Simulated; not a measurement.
# Simulated STM of Rh(221), part 2 of 4

Aim: Tersoff-Hamann images and vacuum spectra of Rh(221).

Plane-wave DFT, PBE-D3(BJ), built-in PAW (the session's first sound run).

So far, work function, upper face (eV): step 2 (relaxation) 4.87.

## Step 3: Band densities for the images

This step: plane-wave DFT, PBE-D3(BJ), built-in PAW; Tersoff-Hamann images.

In the Tersoff-Hamann model the current follows the density of the states between the Fermi level and the bias, at the tip's place. That density is a faint tail, so the mesh is dense, empty bands are added and converged tightly, and narrow windows give the spectrum.

input.yaml

```yaml
crystal:
  lattice:
    - [2.68700577, 0.0, 0.0]
    - [0.0, 8.06101731, 0.0]
    - [0.0, 0.0, 25.8666666667]
  atoms:
    - { symbol: Rh, position: [0.5, 0.83333333, 0.3286082474] }
    - { symbol: Rh, position: [0.0, 0.11111111, 0.3530927835] }
    - { symbol: Rh, position: [0.5, 0.38888889, 0.3775773196] }
    - { symbol: Rh, position: [0.0, 0.66666667, 0.4020618557] }
    - { symbol: Rh, position: [0.5, 0.94444444, 0.4265463918] }
    - { symbol: Rh, position: [0.0, 0.2241821258, 0.4500689667] }
    - { symbol: Rh, position: [0.5, 0.5009485992, 0.4752322081] }
    - { symbol: Rh, position: [0.0, 0.7781941823, 0.4994871413] }
    - { symbol: Rh, position: [0.5, 0.0548605485, 0.5230841592] }
    - { symbol: Rh, position: [0.0, 0.3308186838, 0.5474537416] }
    - { symbol: Rh, position: [0.5, 0.6103129271, 0.5717408085] }
    - { symbol: Rh, position: [0.0, 0.891930228, 0.5980527216] }
    - { symbol: Rh, position: [0.5, 0.1682501539, 0.6207403104] }
    - { symbol: Rh, position: [0.0, 0.4429392105, 0.6442097432] }
    - { symbol: Rh, position: [0.5, 0.7165714739, 0.666242477] }
kpoints:
  mp_grid: { grid: [22, 8, 1] }
hamiltonian:
  xc: pbe
  dispersion: d3bj
scf:
  occupations: { method: fermi_dirac, width: 0.05 }
  convergence: { dr2_threshold: 1.0e-09 }
  n_extra_bands: 30
efield:
  axis: 3
  dipole_correction: true
  ramp_position: 0.97
  ramp_width: 0.06
output:
  band_densities:
    - { e_range: [-0.3, 0] }
    - { e_range: [-1.0, 0] }
    - { e_range: [-2.0, 0] }
    - { e_range: [0, 0.3] }
    - { e_range: [0, 1.0] }
    - { e_range: [0, 2.0] }
    - { e_range: [-2.0, -1.8] }
    - { e_range: [-1.8, -1.6] }
    - { e_range: [-1.6, -1.4] }
    - { e_range: [-1.4, -1.2] }
    - { e_range: [-1.2, -1.0] }
    - { e_range: [-1.0, -0.8] }
    - { e_range: [-0.8, -0.6] }
    - { e_range: [-0.6, -0.4] }
    - { e_range: [-0.4, -0.2] }
    - { e_range: [-0.2, 0.0] }
    - { e_range: [0.0, 0.2] }
    - { e_range: [0.2, 0.4] }
    - { e_range: [0.4, 0.6] }
    - { e_range: [0.6, 0.8] }
    - { e_range: [0.8, 1.0] }
    - { e_range: [1.0, 1.2] }
    - { e_range: [1.2, 1.4] }
    - { e_range: [1.4, 1.6] }
    - { e_range: [1.6, 1.8] }
    - { e_range: [1.8, 2.0] }
  band_residual_tolerance: 0.0001
  dos: { projected: true, e_range: [-5, 4] }
  write_potential: true
  write_density: true
  volumetric_format: npy
```

Started as:

```sh
> dft run input.yaml --threads 4 --pin off --max-ram 12288MiB --backend cpu --events-out ev --progress --plain --runs-dir out
```

Numbers of over 12 decimals in the logs are rounded to 6 here.

The log of the run:

```text
[...]
Crystal: 15 atoms, lattice volume = 560.272 Å³
Basis set: ecut = 420 eV, 11025 PW (Γ)
Bands: 158, of which v1, the nominal top of the filled ones, is band 128 counted from 1 (127 counted from 0)
Symmetry: 2 space group operations
[...]
k-points: 60 of 176 (time reversal used)
[...]
SCF iter   1: F=—  HF=-96044.415266 eV  |F-HF|=—  |Δ(HF+E_count)|=         —  Δρ=6.31e-3  dr2=7.16e-1  ethr=1.77e-3  p=-0.004 e·Å  D=-1.26e-3 V/Å  ΔV_dip=0.03 eV  dr2_dipole=2.61e-2  V_vac-E_F(+/−)=4.71/4.68 eV  ⟨swp⟩=8.2  Hψ=42770  notcnv=0  defer=443
[...]
SCF iter  11: F=-96044.407788 eV  HF=-96044.407788 eV  |F-HF|=2.34e-9  |Δ(HF+E_count)|=   2.87e-9  Δρ=2.58e-7  dr2=4.65e-10  ethr=1.00e-12  p=-0.000 e·Å  D=-3.08e-5 V/Å  ΔV_dip=0.00 eV  dr2_dipole=7.88e-13  V_vac-E_F(+/−)=4.87/4.87 eV  ⟨swp⟩=21.1  Hψ=39448  notcnv=0
SCF 1 converged in 11 iterations: F = -96044.407788 eV  dr2 = 4.65e-10
[...]
NSCF: frozen V_eff on 22 k-points
efield: sawtooth ramp at fractional position 0.9700 (kept from the solve that this one continues, or follows in the run), width 0.0600; the density the first Hamiltonian is built on has a dipole p = -0.000 e·Å; the dipole correction subtracts the counter field D = -3.08e-5 V/Å, which shifts the + side's vacuum level by +0.00 eV against the − side's; the planar-averaged density in the ramp window peaks in size at 2.3e-6 e/Å³
[...]
SCF converged after 11 iterations
Free energy (F): -96044.407788 eV
[...]
Internal energy: -96044.206246 eV  (E = F + TS)
E sigma→0 (E₀):  -96044.307017 eV
Entropy (-TS):   -0.201541 eV (-13.436 meV/atom)
Fermi energy:    5.159863 eV
Dipole field:    D = -0.000030 V/Å  (p = -0.000093 e·Å, saw-weighted, corrected)
Work function:   Φ+ = 4.8732 eV   Φ− = 4.8724 eV
[...]
--- Band table (eV; the first three rows and the last of 60) ---
  k-point 0: bands = [... 124 lower, 4.6199, 4.6267, 4.8056, 4.9181, 4.9771, 5.0092, 5.0960, 5.1311, ... 26 higher]
  k-point 1: bands = [... 124 lower, 4.6085, 4.6954, 4.7974, 4.8969, 4.9836, 5.0426, 5.1064, 5.2409, ... 26 higher]
  k-point 2: bands = [... 124 lower, 4.7672, 4.7960, 4.8395, 5.0359, 5.1086, 5.1438, 5.2490, 5.3063, ... 26 higher]
  k-point 59: bands = [... 124 lower, 5.6666, 5.6676, 5.7132, 5.7295, 5.8798, 5.9039, 5.9288, 5.9447, ... 26 higher]
--- Band densities, each state counted as filled ---
  window                                       electrons  max residual (eV)  cut levels
  e_range: [-0.3, 0]                            6.772727             3.9e-6           0
  e_range: [-1, 0]                             23.147727             3.9e-6           0
  e_range: [-2, 0]                             46.375000             3.9e-6           0
  e_range: [0, 0.3]                             7.636364             3.2e-5           0
  e_range: [0, 1]                              23.602273             4.8e-5           0
  e_range: [0, 2]                              27.659091             4.8e-5           0
  e_range: [-2, -1.8]                           4.750000             2.0e-6           0
  e_range: [-1.8, -1.6]                         4.409091             2.1e-6           0
  e_range: [-1.6, -1.4]                         4.409091             2.0e-6           0
  e_range: [-1.4, -1.2]                         4.761364             2.1e-6           0
  e_range: [-1.2, -1]                           4.897727             2.1e-6           0
  e_range: [-1, -0.8]                           4.352273             2.2e-6           0
  e_range: [-0.8, -0.6]                         4.852273             2.2e-6           0
  e_range: [-0.6, -0.4]                         4.534091             2.2e-6           0
  e_range: [-0.4, -0.2]                         4.897727             2.3e-6           0
  e_range: [-0.2, 0]                            4.511364             3.9e-6           0
  e_range: [0, 0.2]                             5.272727             3.2e-5           0
  e_range: [0.2, 0.4]                           5.465909             3.4e-5           0
  e_range: [0.4, 0.6]                           6.272727             4.9e-5           0
  e_range: [0.6, 0.8]                           4.295455             4.8e-5           0
  e_range: [0.8, 1]                             2.295455             3.4e-5           0
  e_range: [1, 1.2]                             0.909091             3.2e-5           0
  e_range: [1.2, 1.4]                           0.625000             2.7e-5           0
  e_range: [1.4, 1.6]                           1.068182             3.2e-5           0
  e_range: [1.6, 1.8]                           0.670455             3.1e-5           0
  e_range: [1.8, 2]                             0.784091             3.1e-5           0
```

Run time: 7.3 min. Hardware: 4 threads of Arm Neoverse V1, shared host; peak memory 5.6 GiB; 29 min of CPU time.

Numbers from this step:

```
energy at zero smearing   : -96044.3070 eV
work function, upper face : 4.873 eV
dipole along the normal   : -9.32e-5 e·Å
decay constant at -0.3 V  : 1.209 Å⁻¹
decay constant at -1 V    : 1.247 Å⁻¹
decay constant at -2 V    : 1.280 Å⁻¹
decay constant at +0.3 V  : 1.166 Å⁻¹
decay constant at +1 V    : 1.114 Å⁻¹
decay constant at +2 V    : 1.015 Å⁻¹
```

Tip height over the top atom over a1 and a2. Constant current at the density 8.926e-05 e/Å^3, sample bias +1 V.

Ten even steps from '_' (2.79 Å) to '@' (3.85 Å):
```
====================================
++**********************************
####################################
%%%%%%%%%%%%%%%%%%%%%%%%%%%%%%%%%%%%
%%%%%%%%@@@@@@@@@@@@@@@@@@@@@@%%%%%%
@@@@@@@@@@@@@@@@@@@@@@@@@@@@@@@@@@@@
@@@@@@@@@@@@@@@@@@@@@@@@@@@@@@@@@@@@
@@@@@@@@@@@@@@@@@@@@@@@@@@@@@@@@@@@@
@@@@@@@@@@@@@@@@@@@@@@@@@@@@@@@@@@@@
@@@@@@@@@@@@@@@@@@@@@@@@@@@@@@@@@@@@
%%%%%%%%%%%%%%%%%%%%%%%%%%%%%%%%%%%%
%%%%%%%%%%%%%%%%%%%%%%%%%%%%%%%%%%%%
####################################
************************************
++++++++++++++++++++++++++++++++++++
++++++++++++++==========++++++++++++
====================================
------------------------------------
::::::::::::::::::::::::::::::::::::
....................................
....................................
____________________________________
____________________________________
____________________________________
____________________________________
....................................
------------------------------------
```
Columns: a1 from 0 to 0.944; rows upwards: a2 from 0 to 0.963.

Tip height over the top atom over a1 and a2. Constant current at the density 1.830e-05 e/Å^3, sample bias -0.3 V.

Values in Å, 12 rows by 16 columns, each cell a mean:
```
3.37 3.37 3.37 3.38 3.38 3.39 3.39 3.39 3.39 3.39 3.39 3.38 3.38 3.38 3.37 3.37
3.62 3.62 3.62 3.63 3.63 3.64 3.64 3.64 3.64 3.64 3.64 3.64 3.63 3.63 3.62 3.62
3.76 3.76 3.76 3.77 3.77 3.78 3.78 3.78 3.78 3.78 3.78 3.78 3.77 3.76 3.76 3.76
3.78 3.79 3.79 3.80 3.80 3.81 3.81 3.82 3.82 3.82 3.81 3.81 3.80 3.80 3.79 3.79
3.71 3.71 3.72 3.73 3.73 3.74 3.75 3.75 3.75 3.75 3.75 3.74 3.73 3.73 3.72 3.71
3.58 3.58 3.58 3.59 3.60 3.60 3.61 3.61 3.61 3.61 3.61 3.60 3.60 3.59 3.58 3.58
3.42 3.42 3.42 3.42 3.43 3.43 3.43 3.44 3.44 3.44 3.43 3.43 3.43 3.42 3.42 3.42
3.25 3.25 3.25 3.25 3.25 3.25 3.25 3.24 3.24 3.24 3.25 3.25 3.25 3.25 3.25 3.25
3.05 3.05 3.04 3.04 3.04 3.03 3.03 3.03 3.03 3.03 3.03 3.03 3.04 3.04 3.04 3.05
2.86 2.87 2.87 2.87 2.87 2.87 2.87 2.86 2.86 2.86 2.87 2.87 2.87 2.87 2.87 2.87
2.83 2.83 2.84 2.84 2.84 2.85 2.85 2.86 2.86 2.85 2.85 2.85 2.84 2.84 2.84 2.83
3.03 3.04 3.04 3.04 3.05 3.05 3.06 3.06 3.06 3.06 3.06 3.05 3.05 3.04 3.04 3.03
```
Columns: a1 from 0 to 0.944; rows upwards: a2 from 0 to 0.963.

Tip height over the top atom over a1 and a2. Constant current at the density 5.127e-05 e/Å^3, sample bias -1 V.

Ten even steps from '_' (2.85 Å) to '@' (3.80 Å):
```
------==========================----
++++++++++++++++++++++++++++++++++++
************************************
####################################
%%%%%%%%%%%%%%%%%%%%%%%%%%%%%%%%%%%%
@@@@@@@@@@@@@@@@@@@@@@@@@@@@@@@@@@@@
@@@@@@@@@@@@@@@@@@@@@@@@@@@@@@@@@@@@
@@@@@@@@@@@@@@@@@@@@@@@@@@@@@@@@@@@@
@@@@@@@@@@@@@@@@@@@@@@@@@@@@@@@@@@@@
@@@@@@@@@@@@@@@@@@@@@@@@@@@@@@@@@@@@
@@@@@@@@@@@@@@@@@@@@@@@@@@@@@@@@@@@@
%%%%%%%%%%%%%%%%%%%%%%%%%%%%%%%%%%%%
%%%%%%%%%%%%%%%%%%%%%%%%%%%%%%%%%%%%
####################################
************************************
++++++++++++++++++++++++++++++++++++
++++++++++++==============++++++++++
====================================
------------------------------------
::::::::::::::::::::::::::::::::::::
....................................
____________________________________
____________________________________
____________________________________
____________________________________
....................................
::::::::::::::::::::::::::::::::::::
```
Columns: a1 from 0 to 0.944; rows upwards: a2 from 0 to 0.963.

Tip height over the top atom over a1 and a2. Constant current at the density 7.193e-05 e/Å^3, sample bias -2 V.

Values in Å, 12 rows by 16 columns, each cell a mean:
```
3.33 3.33 3.33 3.33 3.34 3.34 3.34 3.34 3.34 3.34 3.34 3.34 3.34 3.33 3.33 3.33
3.58 3.58 3.58 3.58 3.58 3.58 3.58 3.58 3.58 3.58 3.58 3.58 3.58 3.58 3.58 3.58
3.73 3.73 3.73 3.73 3.73 3.73 3.73 3.73 3.73 3.73 3.73 3.73 3.73 3.73 3.73 3.73
3.78 3.78 3.78 3.78 3.78 3.78 3.78 3.78 3.78 3.78 3.78 3.78 3.78 3.78 3.78 3.78
3.73 3.73 3.73 3.73 3.73 3.74 3.74 3.74 3.74 3.74 3.74 3.74 3.73 3.73 3.73 3.73
3.62 3.62 3.62 3.62 3.62 3.62 3.62 3.62 3.62 3.62 3.62 3.62 3.62 3.62 3.62 3.62
3.48 3.48 3.48 3.48 3.48 3.47 3.47 3.47 3.47 3.47 3.47 3.47 3.48 3.48 3.48 3.48
3.31 3.31 3.31 3.31 3.31 3.31 3.31 3.31 3.31 3.31 3.31 3.31 3.31 3.31 3.31 3.31
3.13 3.13 3.13 3.13 3.13 3.13 3.13 3.13 3.13 3.13 3.13 3.13 3.13 3.13 3.13 3.13
2.97 2.98 2.98 2.98 2.98 2.98 2.98 2.98 2.98 2.98 2.98 2.98 2.98 2.98 2.98 2.98
2.90 2.90 2.91 2.91 2.91 2.91 2.91 2.91 2.91 2.91 2.91 2.91 2.91 2.91 2.91 2.90
3.04 3.04 3.04 3.04 3.04 3.04 3.04 3.04 3.04 3.04 3.04 3.04 3.04 3.04 3.04 3.04
```
Columns: a1 from 0 to 0.944; rows upwards: a2 from 0 to 0.963.

Density over a1 and a2. Constant height 3.5 Å over the top atom, sample bias -0.3 V.

Values in units of 1e-5 e/Å³, 12 rows by 16 columns, each cell a mean:
```
1.4 1.4 1.4 1.4 1.4 1.4 1.5 1.5 1.5 1.5 1.5 1.4 1.4 1.4 1.4 1.4
2.5 2.5 2.5 2.5 2.5 2.6 2.6 2.6 2.6 2.6 2.6 2.6 2.5 2.5 2.5 2.5
3.4 3.5 3.5 3.5 3.6 3.7 3.7 3.8 3.8 3.8 3.7 3.7 3.6 3.5 3.5 3.5
3.7 3.7 3.8 3.8 3.9 4.0 4.1 4.1 4.2 4.1 4.1 4.0 3.9 3.8 3.8 3.7
3.1 3.1 3.1 3.2 3.3 3.4 3.4 3.5 3.5 3.5 3.4 3.3 3.3 3.2 3.1 3.1
2.2 2.2 2.2 2.3 2.3 2.4 2.4 2.4 2.4 2.4 2.4 2.4 2.3 2.3 2.2 2.2
1.5 1.5 1.5 1.5 1.6 1.6 1.6 1.6 1.6 1.6 1.6 1.6 1.6 1.5 1.5 1.5
1.0 1.0 1.0 1.0 1.0 1.0 1.0 1.0 1.0 1.0 1.0 1.0 1.0 1.0 1.0 1.0
0.6 0.6 0.6 0.6 0.6 0.6 0.6 0.6 0.6 0.6 0.6 0.6 0.6 0.6 0.6 0.6
0.5 0.5 0.5 0.5 0.5 0.5 0.5 0.5 0.5 0.5 0.5 0.5 0.5 0.5 0.5 0.5
0.5 0.5 0.5 0.5 0.5 0.5 0.5 0.5 0.5 0.5 0.5 0.5 0.5 0.5 0.5 0.5
0.7 0.7 0.7 0.7 0.7 0.7 0.7 0.7 0.7 0.7 0.7 0.7 0.7 0.7 0.7 0.7
```
Columns: a1 from 0 to 0.944; rows upwards: a2 from 0 to 0.963.

Local density of states 4 A over the top atom against energy, zero at the Fermi level; values in e/(Å³ eV):

| energy (eV) | mean over the cell | over Rh (atom 15) |
| --- | --- | --- |
| -1.90 | 3.5e-6 | 5.3e-6 |
| -1.70 | 5.0e-6 | 1.0e-5 |
| -1.50 | 5.6e-6 | 1.1e-5 |
| -1.30 | 5.9e-6 | 1.0e-5 |
| -1.10 | 6.3e-6 | 1.1e-5 |
| -0.90 | 1.2e-5 | 2.1e-5 |
| -0.70 | 1.2e-5 | 2.5e-5 |
| -0.50 | 1.5e-5 | 3.2e-5 |
| -0.30 | 1.9e-5 | 4.0e-5 |
| -0.10 | 1.5e-5 | 3.3e-5 |
| 0.10 | 2.0e-5 | 4.4e-5 |
| 0.30 | 2.5e-5 | 5.7e-5 |
| 0.50 | 4.1e-5 | 9.0e-5 |
| 0.70 | 3.2e-5 | 6.1e-5 |
| 0.90 | 2.9e-5 | 5.8e-5 |
| 1.10 | 4.7e-5 | 9.1e-5 |
| 1.30 | 3.0e-5 | 5.7e-5 |
| 1.50 | 6.7e-5 | 1.4e-4 |
| 1.70 | 7.2e-5 | 1.4e-4 |
| 1.90 | 1.0e-4 | 2.0e-4 |

States from -2 to 0 eV. Planar mean of the window's density against height over the top atom:

| height over the top atom (Å) | planar mean of the window's density (e/Å³) |
| --- | --- |
| 1.50 | 0.0112 |
| 1.75 | 0.00603 |
| 2.00 | 0.00321 |
| 2.25 | 0.00171 |
| 2.50 | 9.1e-4 |
| 2.75 | 4.8e-4 |
| 3.00 | 2.6e-4 |
| 3.25 | 1.4e-4 |
| 3.50 | 7.2e-5 |
| 3.75 | 3.8e-5 |
| 4.00 | 2.0e-5 |
| 4.25 | 1.1e-5 |
| 4.50 | 5.6e-6 |
| 4.75 | 2.9e-6 |
| 5.00 | 1.5e-6 |
| 5.25 | 8.1e-7 |
| 5.50 | 4.3e-7 |
| 5.75 | 2.3e-7 |
| 6.00 | 1.2e-7 |
| 6.25 | 6.4e-8 |
| 6.50 | 3.4e-8 |
| 6.75 | 1.8e-8 |
| 7.00 | 9.8e-9 |

Projected DOS per atom over height of the atomic layer and energy from the Fermi level. Layers: Rh Rh Rh Rh Rh Rh Rh Rh Rh Rh Rh Rh Rh Rh Rh from below.

Ten even steps from '_' (0.15 states/eV) to '@' (2.56 states/eV), each cell a mean:
```
______________________________
______________________________
______________________________
______________________________
______________________________
______________________________
______________________________
::::::::::::::::::::::::::::::
##****########%%%%####******##
####****++**==++==**++******##
@@##**++++==--==--==++++**##%%
%%####++==============++****##
@@****======++++**======**++##
%%++**++--==========--******%%
%%####========--==--====##**%%
%%%%##**++++++++++++++**##%%##
**##%%####%%%%%%%%%%**######**
++++++##++++**##**++******++++
++====**======++======**====**
--==--========--====--++--==--
--++++++++++==--==++++++==++--
..====++##**==++==++##++==++::
```
Columns: height of the atomic layer (Å) from 8.5 to 17.2 (not evenly spaced); rows upwards: energy from the Fermi level (eV) from -4.97 to 3.92.

Band density in the cb plane at fractional x = 0.500, with atoms of Rh within 0.2 Å of it.

Ten steps, logarithmic in the rise over the least value, from '0' (0.00 Å⁻³) to '9' (0.49 Å⁻³), each cell a mean:
```
00123343202578863124553111111111000000000000
01235677521478863012321111111111110000000000
01247899741367752001110011111133321000000000
01247999851134431111100011102456531100000000
01246899741011111111101111015788642100000000
00134676420110000111112332126999753100000000
00123443201111000110025665225899863100000000
00011221111111112210136886314787753100000000
00000111111111135542136886411454432100000000
00000011211101257753235786410112221000000000
00000123343211357764223554211111111000000000
00000124676531257763101222111121110000000000
00000135788752136652100100011121110000000000
00000135789862013321111100011111100000000000
00000124567752001100111101111111100000000000
00000112345420011000011012443211000000000000
00000111112110111100110025776431100000000000
00000111111000111112221036887642100000000000
00001111111000100125552136888753100000000000
00001112111112110146764224677642100000000000
00001111111245421146765211344432100000000000
00011110001467652246774210112211000000000000
```
Columns run along c (16.0 Å, from fractional 0.24 to 0.86 of the cell), rows up along b (8.1 Å). Atoms in or near the plane, at fractional coordinates: Rh at (0.33, 0.83), Rh at (0.38, 0.39), Rh at (0.43, 0.94), Rh at (0.48, 0.50), Rh at (0.52, 0.05), Rh at (0.57, 0.61), Rh at (0.62, 0.17), Rh at (0.67, 0.72).

[end of part 2 of 4]

[Logs are printed without paths, hosts, clocks, repeated set-up lines and the standing remarks that a program may print on its own settings, such as how far it seeks lower states.]

[Hosts, paths, dates, database ids (printed as entryN), source tags and the programs' standing remarks are cut or masked in the printed files.]
